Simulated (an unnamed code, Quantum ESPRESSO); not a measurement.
# ZnCd in the L10 ordering: electron–phonon coupling with Quantum ESPRESSO, part 3 of 5

Each step names its level of theory.

So far, highest frequency, solved or plainly interpolated (cm⁻¹): step 4 (second program, linear response: cold smearing of 0.2 eV) 146. The relaxed cell has a = 2.997, c = 4.284 Å (conventional setting).

The structure was built from a prototype and need not be the compound's stable phase.

**5. Second program, ground state**

Level of this step: DFT PBE, scalar-relativistic, plane waves, GBRV ultrasoft pseudopotentials (Quantum ESPRESSO).

ph.x needs a tightly converged ground state on the same k mesh; the cell is that of the step before.

Input file pw.in:

```
&control
   calculation = 'scf'
   prefix = 'x'
   outdir = './tmp'
   pseudo_dir = './pseudo'
   tprnfor = .true.
   tstress = .true.
/
&system
   ibrav = 6
   celldm(1) = 5.6634044
   celldm(3) = 1.42947133
   nat = 2
   ntyp = 2
   ecutwfc = 25.0
   ecutrho = 200.0
   occupations = 'smearing'
   smearing = 'mv'
   degauss = 0.01469973
   nbnd = 26
/
&electrons
   conv_thr = 1.0d-11
   mixing_beta = 0.5
/
ATOMIC_SPECIES
 Cd    112.4140  Cd.upf
 Zn     65.3800  Zn.upf
ATOMIC_POSITIONS crystal
 Cd     0.000000000   0.000000000   0.000000000
 Zn     0.500000000   0.500000000   0.500000000
K_POINTS automatic
 8 8 6 0 0 0
```

Command:

```
$ OMP_NUM_THREADS=1 mpirun -n 4 pw.x -nk 4 -in pw.in > pw.x.log
```

Output:

```text
[banner, memory and clock lines left out]
Program PWSCF v.7.5

     G-vector sticks info

     bravais-lattice index     =            6
     lattice parameter (alat)  =       5.6634  a.u.
     unit-cell volume          =     259.6619 (a.u.)^3
     number of atoms/cell      =            2
     number of atomic types    =            2
     number of electrons       =        32.00
     number of Kohn-Sham states=           26
     kinetic-energy cutoff     =      25.0000  Ry
     charge density cutoff     =     200.0000  Ry
     scf convergence threshold =      1.0E-11
     mixing beta               =       0.5000
     number of iterations used =            8  plain     mixing
     Exchange-correlation= SLA  PW   PBE  PBE
                           (   1   4   3   4   0   0   0)

     celldm(1)=   5.663404  celldm(2)=   0.000000  celldm(3)=   1.429471
     celldm(4)=   0.000000  celldm(5)=   0.000000  celldm(6)=   0.000000

     crystal axes: (cart. coord. in units of alat)
               a(1) = (   1.000000   0.000000   0.000000 )
               a(2) = (   0.000000   1.000000   0.000000 )
               a(3) = (   0.000000   0.000000   1.429471 )

     reciprocal axes: (cart. coord. in units 2 pi/alat)
               b(1) = (  1.000000  0.000000  0.000000 )
               b(2) = (  0.000000  1.000000  0.000000 )
               b(3) = (  0.000000  0.000000  0.699559 )

     PseudoPot. # 1 for Cd read from file:
     ./pseudo/Cd.upf
     Pseudo is Ultrasoft + core correction, Zval = 12.0
     Using radial grid of  889 points,  6 beta functions with:
                l(1) =   0
                l(2) =   0
                l(3) =   1
                l(4) =   1
                l(5) =   2
                l(6) =   2
     Q(r) pseudized with  6 coefficients,  rinner =    1.000   1.000   1.000
                                                       1.000   1.000

     PseudoPot. # 2 for Zn read from file:
     ./pseudo/Zn.upf
     Pseudo is Ultrasoft, Zval = 20.0
     Using radial grid of  943 points,  6 beta functions with:
                l(1) =   0
                l(2) =   0
                l(3) =   1
                l(4) =   1
                l(5) =   2
                l(6) =   2
     Q(r) pseudized with  8 coefficients,  rinner =    1.100   1.100   1.100
                                                       1.100   1.100

     atomic species   valence    mass     pseudopotential
     Cd               12.00   112.41400     Cd( 1.00)
     Zn               20.00    65.38000     Zn( 1.00)

     16 Sym. Ops., with inversion, found

   Cartesian axes

     site n.     atom                  positions (alat units)
         1        Cd     tau(   1) = (   0.0000000   0.0000000   0.0000000  )
         2        Zn     tau(   2) = (   0.5000000   0.5000000   0.7147357  )

     number of k points=    60  Marzari-Vanderbilt smearing, width (Ry)=  0.0147
                       cart. coord. in units 2pi/alat
        k(    1) = (   0.0000000   0.0000000   0.0000000), wk =   0.0052083
        k(    2) = (   0.0000000   0.0000000   0.1165932), wk =   0.0104167
        k(    3) = (   0.0000000   0.0000000   0.2331864), wk =   0.0104167
        k(    4) = (   0.0000000   0.0000000  -0.3497797), wk =   0.0052083
        k(    5) = (   0.0000000   0.1250000   0.0000000), wk =   0.0208333
        k(    6) = (   0.0000000   0.1250000   0.1165932), wk =   0.0416667
        k(    7) = (   0.0000000   0.1250000   0.2331864), wk =   0.0416667
        k(    8) = (   0.0000000   0.1250000  -0.3497797), wk =   0.0208333
        k(    9) = (   0.0000000   0.2500000   0.0000000), wk =   0.0208333
        k(   10) = (   0.0000000   0.2500000   0.1165932), wk =   0.0416667
        k(   11) = (   0.0000000   0.2500000   0.2331864), wk =   0.0416667
        k(   12) = (   0.0000000   0.2500000  -0.3497797), wk =   0.0208333
        k(   13) = (   0.0000000   0.3750000   0.0000000), wk =   0.0208333
        k(   14) = (   0.0000000   0.3750000   0.1165932), wk =   0.0416667
        k(   15) = (   0.0000000   0.3750000   0.2331864), wk =   0.0416667
        k(   16) = (   0.0000000   0.3750000  -0.3497797), wk =   0.0208333
[...]
k(   53) = (   0.3750000  -0.5000000   0.0000000), wk =   0.0208333
        k(   54) = (   0.3750000  -0.5000000   0.1165932), wk =   0.0416667
        k(   55) = (   0.3750000  -0.5000000   0.2331864), wk =   0.0416667
        k(   56) = (   0.3750000  -0.5000000  -0.3497797), wk =   0.0208333
        k(   57) = (  -0.5000000  -0.5000000   0.0000000), wk =   0.0052083
        k(   58) = (  -0.5000000  -0.5000000   0.1165932), wk =   0.0104167
        k(   59) = (  -0.5000000  -0.5000000   0.2331864), wk =   0.0104167
        k(   60) = (  -0.5000000  -0.5000000  -0.3497797), wk =   0.0052083

     Dense  grid:    12433 G-vectors     FFT dimensions: (  25,  25,  40)

     Smooth grid:     4349 G-vectors     FFT dimensions: (  20,  20,  25)

     Check: negative core charge=   -0.000002

     Initial potential from superposition of free atoms

     starting charge      31.4998, renormalised to      32.0000

     negative rho (up, down):  2.076E-02 0.000E+00
     Starting wfcs are   22 randomized atomic wfcs +    4 random wfcs

     Self-consistent Calculation

     iteration #  1     ecut=    25.00 Ry     beta= 0.50
     Davidson diagonalization with overlap
     ethr =  1.00E-02,  avg # of iterations =  4.7

     negative rho (up, down):  2.093E-02 0.000E+00

     total energy              =    -574.31488370 Ry
     estimated scf accuracy    <       2.81508165 Ry

     iteration #  2     ecut=    25.00 Ry     beta= 0.50
     Davidson diagonalization with overlap
     ethr =  8.80E-03,  avg # of iterations =  2.0

     negative rho (up, down):  2.061E-02 0.000E+00

     total energy              =    -575.67418035 Ry
     estimated scf accuracy    <       1.95118404 Ry

     iteration #  3     ecut=    25.00 Ry     beta= 0.50
     Davidson diagonalization with overlap
     ethr =  6.10E-03,  avg # of iterations =  2.0

     negative rho (up, down):  2.071E-02 0.000E+00

     total energy              =    -575.84883683 Ry
     estimated scf accuracy    <       0.14648340 Ry

     iteration #  4     ecut=    25.00 Ry     beta= 0.50
     Davidson diagonalization with overlap
     ethr =  4.58E-04,  avg # of iterations =  1.7

     negative rho (up, down):  2.071E-02 0.000E+00

     total energy              =    -575.84910393 Ry
     estimated scf accuracy    <       0.02694662 Ry

     iteration #  5     ecut=    25.00 Ry     beta= 0.50
[...]
27.5729  30.5799

          k = 0.0000 0.0000 0.1166 (   549 PWs)   bands (ev):

  -115.5063 -69.3117 -69.3117 -69.2831   2.0279   2.2915   2.7953   3.0294
     3.0294   3.3094   3.8254   4.0277   4.3148   4.3148   4.3275   8.9357
    15.2460  19.3690  19.3690  22.9418  23.4380  25.9885  25.9885  26.4875
    26.8591  31.2516

          k = 0.0000 0.0000 0.2332 (   557 PWs)   bands (ev):

  -115.5174 -69.3509 -69.3509 -69.2953   2.0432   2.3495   3.0593   3.0593
     3.3214   3.5034   3.7652   4.0392   4.2289   4.2289   4.2841   6.7378
    18.7202  20.3140  20.3140  22.9776  23.6422  23.7987  23.7987  25.6204
    25.8272  27.1277

          k = 0.0000 0.0000-0.3498 (   580 PWs)   bands (ev):

  -115.5519 -69.4218 -69.4218 -69.4144   2.0500   2.3704   3.0761   3.0761
     3.3239   3.6913   3.7782   4.0855   4.0855   4.2511   4.9353   5.0024
    21.5636  21.5636  22.1029  22.1029  22.4172  22.6742  22.9952  23.8874
    25.4480  25.5634

          k = 0.0000 0.1250 0.0000 (   547 PWs)   bands (ev):

  -115.5069 -69.3129 -69.3066 -69.2856   2.0893   2.3586   2.8055   2.9320
     3.0325   3.2539   3.8676   4.0092   4.2793   4.3156   4.3779  11.2229
    13.1014  16.6313  19.4084  23.2129  24.9576  25.2382  26.0276  27.5326
    27.8862  30.6796

          k = 0.0000 0.1250 0.1166 (   547 PWs)   bands (ev):

  -115.5062 -69.3242 -69.3075 -69.2701   2.0969   2.3926   2.8311   3.0454
[...]
27.4600  31.1879

          k = 0.0000 0.1250 0.2332 (   555 PWs)   bands (ev):

[...]
27.1618  28.8176

          k = 0.0000 0.1250-0.3498 (   560 PWs)   bands (ev):

[...]
26.8434  28.4200

          k = 0.0000 0.2500 0.0000 (   557 PWs)   bands (ev):

[...]
29.5976  30.6090

          k = 0.0000 0.2500 0.1166 (   554 PWs)   bands (ev):

[...]
30.4241  30.6658

          k = 0.0000 0.2500 0.2332 (   555 PWs)   bands (ev):

[...]
29.3829  30.8753

          k = 0.0000 0.2500-0.3498 (   550 PWs)   bands (ev):

[...]
30.6461  31.6821

          k = 0.0000 0.3750 0.0000 (   551 PWs)   bands (ev):

[...]
30.0498  31.3798

          k = 0.0000 0.3750 0.1166 (   551 PWs)   bands (ev):

[...]
29.6821  30.0798

          k = 0.0000 0.3750 0.2332 (   548 PWs)   bands (ev):

[...]
k = 0.0000 0.3750-0.3498 (   544 PWs)   bands (ev):

[...]
k = 0.0000-0.5000 0.0000 (   546 PWs)   bands (ev):

[...]
k = 0.0000-0.5000 0.1166 (   546 PWs)   bands (ev):

[...]
k = 0.0000-0.5000 0.2332 (   546 PWs)   bands (ev):

[...]
k = 0.0000-0.5000-0.3498 (   540 PWs)   bands (ev):

[...]
k = 0.1250 0.1250 0.0000 (   557 PWs)   bands (ev):

[...]
k = 0.1250 0.1250 0.1166 (   556 PWs)   bands (ev):

[...]
k = 0.1250 0.1250 0.2332 (   553 PWs)   bands (ev):

[...]
k = 0.1250 0.1250-0.3498 (   556 PWs)   bands (ev):

[...]
k = 0.1250 0.2500 0.0000 (   553 PWs)   bands (ev):

[...]
k = 0.1250 0.2500-0.3498 (   550 PWs)   bands (ev):

[...]
k = 0.1250 0.3750-0.3498 (   544 PWs)   bands (ev):

[...]
k = 0.1250-0.5000 0.0000 (   546 PWs)   bands (ev):

[...]
k = 0.1250-0.5000 0.1166 (   546 PWs)   bands (ev):

[...]
k = 0.1250-0.5000 0.2332 (   540 PWs)   bands (ev):

[...]
k = 0.1250-0.5000-0.3498 (   528 PWs)   bands (ev):

[...]
k = 0.2500 0.2500 0.1166 (   553 PWs)   bands (ev):

[...]
k = 0.2500 0.2500 0.2332 (   547 PWs)   bands (ev):

[...]
k = 0.2500 0.2500-0.3498 (   546 PWs)   bands (ev):

[...]
k = 0.2500 0.3750 0.0000 (   547 PWs)   bands (ev):

[...]
k = 0.2500 0.3750 0.1166 (   545 PWs)   bands (ev):

[...]
k = 0.2500 0.3750 0.2332 (   547 PWs)   bands (ev):

[...]
k = 0.2500 0.3750-0.3498 (   542 PWs)   bands (ev):

[...]
k = 0.2500-0.5000 0.0000 (   544 PWs)   bands (ev):

[...]
k = 0.2500-0.5000 0.1166 (   538 PWs)   bands (ev):

[...]
k = 0.2500-0.5000 0.2332 (   536 PWs)   bands (ev):

[...]
k = 0.2500-0.5000-0.3498 (   540 PWs)   bands (ev):

[...]
k = 0.3750 0.3750 0.0000 (   546 PWs)   bands (ev):

[...]
k = 0.3750 0.3750 0.1166 (   544 PWs)   bands (ev):

[...]
k = 0.3750 0.3750 0.2332 (   547 PWs)   bands (ev):

[...]
k = 0.3750 0.3750-0.3498 (   544 PWs)   bands (ev):

[...]
k = 0.3750-0.5000 0.0000 (   550 PWs)   bands (ev):

[...]
24.2910  24.8707

          k = 0.3750-0.5000 0.1166 (   544 PWs)   bands (ev):

[...]
26.2568  27.3290

          k = 0.3750-0.5000 0.2332 (   544 PWs)   bands (ev):

[...]
29.2585  30.3529

          k = 0.3750-0.5000-0.3498 (   536 PWs)   bands (ev):

[...]
29.6592  30.4262

          k =-0.5000-0.5000 0.0000 (   524 PWs)   bands (ev):

[...]
22.9537  23.8355

          k =-0.5000-0.5000 0.1166 (   544 PWs)   bands (ev):

[...]
3.7074   4.0059   4.1836   4.1836   4.3079   4.6154  11.3269  11.3269
    12.8590  13.7026  17.3752  17.6736  17.6736  18.4825  24.1790  24.4378
    24.4378  25.6751

          k =-0.5000-0.5000 0.2332 (   540 PWs)   bands (ev):

  -115.5021 -69.3313 -69.2665 -69.2665   2.1268   2.4939   2.4939   3.0794
     3.7077   3.8660   4.0274   4.0274   4.2665   4.6223  12.3428  12.3428
    13.0161  14.2177  15.6954  15.6954  16.3135  16.6274  26.9674  27.2087
    27.2087  28.9680

          k =-0.5000-0.5000-0.3498 (   528 PWs)   bands (ev):

  -115.4870 -69.2729 -69.2344 -69.2344   2.1616   2.5256   2.5256   3.2005
     3.7092   3.7933   3.9778   3.9778   4.2983   4.6496  13.1211  13.7567
    13.7567  13.9462  13.9462  15.0227  15.3330  15.8650  29.6162  29.6743
    29.6743  31.4603

     the Fermi energy is    11.6411 ev

!    total energy              =    -575.85229186 Ry
     estimated scf accuracy    <          1.0E-12 Ry
     smearing contrib. (-TS)   =       0.00027591 Ry
     internal energy E=F+TS    =    -575.85256777 Ry

     The total energy is F=E-TS. E is the sum of the following terms:
     one-electron contribution =    -423.23659024 Ry
     hartree contribution      =     229.71778095 Ry
     xc contribution           =     -81.39431058 Ry
     ewald contribution        =    -300.93944789 Ry

     convergence has been achieved in  12 iterations

     negative rho (up, down):  2.083E-02 0.000E+00

     Forces acting on atoms (cartesian axes, Ry/au):

     atom    1 type  1   force =     0.00000000    0.00000000    0.00000000
     atom    2 type  2   force =     0.00000000    0.00000000    0.00000000

     Total force =     0.000000     Total SCF correction =     0.000000

     Computing stress (Cartesian axis) and pressure

     negative rho (up, down):  2.083E-02 0.000E+00
          total   stress  (Ry/bohr**3)                   (kbar)     P=    -1416.28
  -0.00954055   0.00000000   0.00000000        -1403.46        0.00        0.00
   0.00000000  -0.00954055   0.00000000            0.00    -1403.46        0.00
   0.00000000   0.00000000  -0.00980184            0.00        0.00    -1441.90

     XML data file, charge density, pseudopotentials, collected wavefunctions
```

This step gave:

| Property | Result |
| --- | --- |
| pressure | -141.6 GPa |

With these potentials, mesh and smearing the cell is at -142 GPa; at this low cutoff most of that is Pulay stress.

(Continued in part 4 of 5.)

[Logs are printed without paths, hosts, clocks, repeated set-up lines and the standing remarks that a program may print on its own settings, such as how far it seeks lower states.]

[Hosts, paths, dates, database ids (printed as entryN), source tags and the programs' standing remarks are cut or masked in the printed files.]
